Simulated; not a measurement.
# 3-layer puckered GeS (AB) in a perpendicular field, part 3 of 3

Aim: how the 3-layer puckered GeS (AB) screens a field along its normal, and what the field does to its bands. A positive field points along +c.

Plane-wave DFT, PBE-D3(BJ), built-in PAW.

So far, gap along the path (eV): step 3 (atoms held, field 0, start network) 1.29; step 5 (field -0.05 V/Å) 1.29; step 6 (field 0.1 V/Å) 1.28; step 7 (field -0.1 V/Å) 1.28; step 8 (field 0.2 V/Å) 1.25.

### 9. Atoms held, field -0.2 V/Å

Contents of input.yaml:

```yaml
crystal:
  lattice:
    - [4.2888593856, 0.0, 0.0]
    - [0.0, 3.7023237468, 0.0]
    - [0.0, 0.0, 31.349172539]
  atoms:
    - { symbol: Ge, position: [0.0556870741, 0.0, 0.2870889172] }
    - { symbol: S, position: [0.4362993801, 0.5, 0.2942799374] }
    - { symbol: S, position: [0.9391805381, 0.0, 0.362415036] }
    - { symbol: Ge, position: [0.5599357813, 0.5, 0.3700373481] }
    - { symbol: Ge, position: [0.0663055209, 0.5, 0.4577850382] }
    - { symbol: S, position: [0.4425917055, 0.0, 0.4661761697] }
    - { symbol: S, position: [0.9425917055, 0.5, 0.5338238303] }
    - { symbol: Ge, position: [0.5663055209, 0.0, 0.5422149618] }
    - { symbol: Ge, position: [0.0599357813, 0.0, 0.6299626519] }
    - { symbol: S, position: [0.4391805381, 0.5, 0.637584964] }
    - { symbol: S, position: [0.9362993801, 0.0, 0.7057200626] }
    - { symbol: Ge, position: [0.5556870741, 0.5, 0.7129110828] }
kpoints:
  mp_grid: { grid: [10, 12, 1] }
  band_path:
    path:
      - [0, 0, 0]
      - [0.5, 0, 0]
      - [0.5, 0.5, 0]
      - [0, 0, 0]
      - [0, 0.5, 0]
      - [0.5, 0.5, 0]
    npoints: 16
hamiltonian:
  xc: pbe
  dispersion: d3bj
scf:
  occupations: { method: fermi_dirac, width: 0.02585 }
  convergence: { dr2_threshold: 1.0e-10 }
efield:
  axis: 3
  dipole_correction: true
  ramp_position: 0.9649
  ramp_width: 0.0702
  amplitude: -0.2
output:
  write_potential: true
  write_density: true
  volumetric_format: npy
```

Launch:

```
> dft run input.yaml --threads 4 --pin off --max-ram 8192MiB --backend cpu --events-out ev --progress --plain --runs-dir out
```

Numbers of over 12 decimals in the logs are rounded to 6 here.

The log of the run:

```text
[...]
Crystal: 12 atoms, lattice volume = 497.786 Å³
Basis set: ecut = 420 eV, 9779 PW (Γ)
Bands: 72, of which v1, the nominal top of the filled ones, is band 60 counted from 1 (59 counted from 0)
Symmetry: 2 space group operations
k-points: 42 of 120 (time reversal used)
[...]
k-point 0: bands = [... 56 lower, -0.1857, 0.6980, 0.9966, 1.2570, 2.5069, 3.3676, 3.8715, 3.9121, ... 8 higher]
  k-point 1: bands = [... 56 lower, -0.0494, 0.7016, 0.9812, 1.2133, 2.5540, 3.4028, 4.0832, 4.1656, ... 8 higher]
  k-point 2: bands = [... 56 lower, 0.1335, 0.6761, 0.8803, 1.0359, 2.7036, 3.4648, 3.9511, 4.0402, ... 8 higher]
  k-point 41: bands = [... 56 lower, -0.2798, -0.2732, -0.1300, -0.1180, 4.3499, 4.3735, 4.3840, 4.4512, ... 8 higher]
[key lines of the parts left out:]
SCF converged after 16 iterations
Free energy (F): -31188.775752 eV
Fermi energy:    1.885826 eV
Dipole field:    D = -0.093561 V/Å  (p = -0.257380 e·Å, saw-weighted, corrected)
```

Wall time 2.6 min (4 threads of Intel Xeon at 2.50GHz (Skylake/Cascade Lake), shared host); peak memory 2 GiB.

The dipole is -0.257 e·Å, and the gap 1.250 eV.

### 10. Single point, field 0.3 V/Å

Edit input.yaml of step 9 so:

```diff
@@ -38,5 +38,5 @@
   dipole_correction: true
-  ramp_position: 0.9649
-  ramp_width: 0.0702
-  amplitude: -0.2
+  ramp_position: 0.9626
+  ramp_width: 0.0748
+  amplitude: 0.3
 output:
```

The log of the run:

```text
[...]
Crystal: 12 atoms, lattice volume = 497.786 Å³
Basis set: ecut = 420 eV, 9779 PW (Γ)
Bands: 72, of which v1, the nominal top of the filled ones, is band 60 counted from 1 (59 counted from 0)
Symmetry: 2 space group operations
k-points: 42 of 120 (time reversal used)
[...]
k-point 0: bands = [... 56 lower, -0.1688, 0.6767, 0.9872, 1.2818, 2.4879, 3.3624, 3.8330, 3.9033, ... 8 higher]
  k-point 1: bands = [... 56 lower, -0.0290, 0.6787, 0.9717, 1.2402, 2.5353, 3.3979, 4.0760, 4.1278, ... 8 higher]
  k-point 2: bands = [... 56 lower, 0.1562, 0.6464, 0.8687, 1.0725, 2.6854, 3.4591, 3.9170, 4.0460, ... 8 higher]
  k-point 41: bands = [... 56 lower, -0.2846, -0.2724, -0.0858, -0.0768, 4.3181, 4.3539, 4.3804, 4.4261, ... 8 higher]
[key lines of the parts left out:]
SCF converged after 15 iterations
Free energy (F): -31188.807928 eV
Fermi energy:    1.892390 eV
Dipole field:    D = 0.140371 V/Å  (p = 0.386151 e·Å, saw-weighted, corrected)
```

Run time: 2.5 min. Hardware: 4 threads; peak memory 2 GiB.

The dipole is 0.386 e·Å, and the gap 1.206 eV.

### 11. Single point, field -0.3 V/Å

Edit input.yaml of step 10 so:

```diff
@@ -40,3 +40,3 @@
   ramp_width: 0.0748
-  amplitude: 0.3
+  amplitude: -0.3
 output:
```

The log of the run:

```text
[...]
Crystal: 12 atoms, lattice volume = 497.786 Å³
Basis set: ecut = 420 eV, 9779 PW (Γ)
Bands: 72, of which v1, the nominal top of the filled ones, is band 60 counted from 1 (59 counted from 0)
Symmetry: 2 space group operations
k-points: 42 of 120 (time reversal used)
[...]
k-point 0: bands = [... 56 lower, -0.1688, 0.6767, 0.9872, 1.2818, 2.4879, 3.3624, 3.8330, 3.9033, ... 8 higher]
  k-point 1: bands = [... 56 lower, -0.0290, 0.6787, 0.9717, 1.2402, 2.5353, 3.3979, 4.0760, 4.1278, ... 8 higher]
  k-point 2: bands = [... 56 lower, 0.1562, 0.6464, 0.8687, 1.0725, 2.6854, 3.4591, 3.9170, 4.0460, ... 8 higher]
  k-point 41: bands = [... 56 lower, -0.2846, -0.2724, -0.0858, -0.0768, 4.3181, 4.3539, 4.3804, 4.4261, ... 8 higher]
[key lines of the parts left out:]
SCF converged after 15 iterations
Free energy (F): -31188.807928 eV
Fermi energy:    1.892389 eV
Dipole field:    D = -0.140369 V/Å  (p = -0.386146 e·Å, saw-weighted, corrected)
```

It took 2.5 min on 4 threads; peak memory 2 GiB; 9.4 min of CPU time.

The dipole is -0.386 e·Å, and the gap 1.206 eV.

### 12. Single point, field 0.4 V/Å

Edit input.yaml of step 11 so:

```diff
@@ -38,5 +38,5 @@
   dipole_correction: true
-  ramp_position: 0.9626
-  ramp_width: 0.0748
-  amplitude: -0.3
+  ramp_position: 0.933
+  ramp_width: 0.134
+  amplitude: 0.4
 output:
```

The log of the run:

```text
[...]
Crystal: 12 atoms, lattice volume = 497.786 Å³
Basis set: ecut = 420 eV, 9779 PW (Γ)
Bands: 72, of which v1, the nominal top of the filled ones, is band 60 counted from 1 (59 counted from 0)
Symmetry: 2 space group operations
k-points: 42 of 120 (time reversal used)
[...]
k-point 0: bands = [... 56 lower, -0.1465, 0.6484, 0.9769, 1.3120, 2.4610, 3.3532, 3.7845, 3.8998, ... 8 higher]
  k-point 1: bands = [... 56 lower, -0.0027, 0.6485, 0.9618, 1.2722, 2.5089, 3.3894, 4.0517, 4.0982, ... 8 higher]
  k-point 2: bands = [... 56 lower, 0.1845, 0.6093, 0.8594, 1.1124, 2.6600, 3.4502, 3.8792, 4.0454, ... 8 higher]
  k-point 41: bands = [... 56 lower, -0.2899, -0.2724, -0.0390, -0.0342, 4.2764, 4.3407, 4.3510, 4.4094, ... 8 higher]
[key lines of the parts left out:]
SCF converged after 15 iterations
Free energy (F): -31188.852987 eV
Fermi energy:    1.898382 eV
Dipole field:    D = 0.187221 V/Å  (p = 0.515034 e·Å, saw-weighted, corrected)
```

Wall time 2.5 min (4 threads); peak memory 2 GiB; 9.5 min of CPU time.

The dipole is 0.515 e·Å, and the gap 1.132 eV.

### 13. Single point, field -0.4 V/Å

Edit input.yaml of step 12 so:

```diff
@@ -40,3 +40,3 @@
   ramp_width: 0.134
-  amplitude: 0.4
+  amplitude: -0.4
 output:
```

The log of the run:

```text
[...]
Crystal: 12 atoms, lattice volume = 497.786 Å³
Basis set: ecut = 420 eV, 9779 PW (Γ)
Bands: 72, of which v1, the nominal top of the filled ones, is band 60 counted from 1 (59 counted from 0)
Symmetry: 2 space group operations
k-points: 42 of 120 (time reversal used)
[...]
k-point 0: bands = [... 56 lower, -0.1465, 0.6484, 0.9769, 1.3120, 2.4611, 3.3532, 3.7845, 3.8998, ... 8 higher]
  k-point 1: bands = [... 56 lower, -0.0027, 0.6485, 0.9618, 1.2722, 2.5089, 3.3894, 4.0517, 4.0982, ... 8 higher]
  k-point 2: bands = [... 56 lower, 0.1845, 0.6093, 0.8594, 1.1124, 2.6600, 3.4502, 3.8793, 4.0454, ... 8 higher]
  k-point 41: bands = [... 56 lower, -0.2899, -0.2723, -0.0390, -0.0342, 4.2764, 4.3407, 4.3510, 4.4094, ... 8 higher]
[key lines of the parts left out:]
SCF converged after 15 iterations
Free energy (F): -31188.852987 eV
Fermi energy:    1.898385 eV
Dipole field:    D = -0.187220 V/Å  (p = -0.515031 e·Å, saw-weighted, corrected)
```

The job ended after 2.5 min (4 threads; peak memory 2 GiB).

The dipole is -0.515 e·Å, and the gap 1.132 eV.

### 14. Response, atoms held

This step: plane-wave DFT, PBE-D3(BJ), built-in PAW; response to a field along the normal, atoms held.

The dipoles give the slope, and the difference of two potentials shows where the field is screened.

This step gave:

```
equivalent conductor thickness p/(ε₀AE) : 14.66 Å
distance between the outer atoms        : 13.35 Å
```

Dipole of the cell against applied field:

```
applied field (V/Å)  dipole of the cell (e·Å)
             -0.400                    -0.515
             -0.300                    -0.386
             -0.200                    -0.257
             -0.100                    -0.129
             -0.050                   -0.0643
              0.000                   -1.1e-6
              0.050                    0.0643
              0.100                     0.129
              0.200                     0.257
              0.300                     0.386
              0.400                     0.515
```

Local field over the applied field, running mean. From the potentials at -0.05 and 0.05 V/Å; running mean over 2.8 Å. Table of local field over applied field by z:

```csv
z (Å),local field over applied field
5,0.994
6,0.954
7,0.761
8,0.431
9,0.153
10,0.0580
11,0.0565
12,0.123
13,0.127
14,0.120
15,0.0557
16,0.0537
17,0.0939
18,0.130
19,0.133
20,0.0734
21,0.0570
22,0.0912
23,0.327
24,0.646
25,0.913
26,0.988
27,0.999
```

The induced electron density oscillates, so the rows of the table below give means over windows of 1.6 Å about each position, cut where the curve ends. Its maxima inside the range that stand out by 2 % of the span (Å: e/Å³ per V/Å): 8.0: 0.00405, 9.9: 7.6e-4, 11.3: 0.00101, 13.6: 0.00191, 15.2: 6.0e-4, 16.7: 8.9e-4, 19.0: 0.00197, 20.6: 7.0e-4, 22.2: 9.4e-4. Its minima: 9.1: -9.5e-4, 10.7: -6.9e-4, 12.3: -0.00197, 14.7: -8.9e-4, 16.1: -6.0e-4, 17.7: -0.00191, 20.0: -0.00101, 21.5: -7.6e-4, 23.4: -0.00405.

Electrons, planar mean, per unit field. Induced electron density against z; means over each step:

z (Å), induced electron density (e/Å³ per V/Å) and a bar from the least value:
```
     4.86    0.00002 #############
     6.46    0.00064 #################
     8.06    0.00273 ##############################
     9.66   -0.00007 #############
    11.26   -0.00003 #############
    12.86   -0.00024 ############
    14.46    0.00019 ##############
    16.06    0.00011 ##############
    17.66   -0.00082 ########
    19.26    0.00071 ##################
    20.86   -0.00007 #############
    22.46   -0.00086 ########
    24.06   -0.00216 
    25.66   -0.00014 ############
```

The smaller of the gaps on the path and on the k-mesh, counted as 0 under 0.03 eV. The gap by applied field:

```csv
applied field (V/Å),gap (eV)
-0.400,1.13
-0.300,1.21
-0.200,1.25
-0.100,1.28
-0.050,1.29
0.000,1.29
0.050,1.29
0.100,1.28
0.200,1.25
0.300,1.21
0.400,1.13
```

By hand: between -0.05 and 0.05 V/Å the dipole changes by 0.1287 e·Å, a slope of 1.287 e·Å²/V. A perfect conductor of thickness t has p = ε₀AEt, so t = 180.95 × 1.287 / 15.879 = 14.67 Å (e/ε₀ = 180.95 V·Å, A in Å²).

The induced dipole is that of a conductor 14.66 Å thick.

### 15. Outcome

| Quantity | Value |
| --- | --- |
| gap without field | 1.29 eV |
| ionisation energy, upper face | 4.88 eV |
| electron affinity, upper face | 3.59 eV |
| equivalent conductor thickness, atoms held | 14.7 Å |

What this shows: The induced dipole equals that of a perfect conductor 14.66 Å thick, while the outer atoms lie 13.35 Å apart; an out-of-plane ε follows only once a thickness t is chosen, by 1 − 1/ε = 14.66 Å / t. The gap goes from 1.29 eV to 1.13 eV at -0.4 V/Å. With the field reversed the gap is 1.13 eV at 0.4 V/Å. Semilocal functionals give gaps that are too small, and excitons are not included. Spin-orbit coupling is left out.

[Logs are printed without paths, hosts, clocks, repeated set-up lines and the standing remarks that a program may print on its own settings, such as how far it seeks lower states.]

[Hosts, paths, dates, database ids (printed as entryN), source tags and the programs' standing remarks are cut or masked in the printed files.]

[Maps of the electrostatic potential energy from the program leave out the sawtooth potential of an applied field or a dipole correction, so their vacuum need not be flat; planar profiles and work functions include it.]
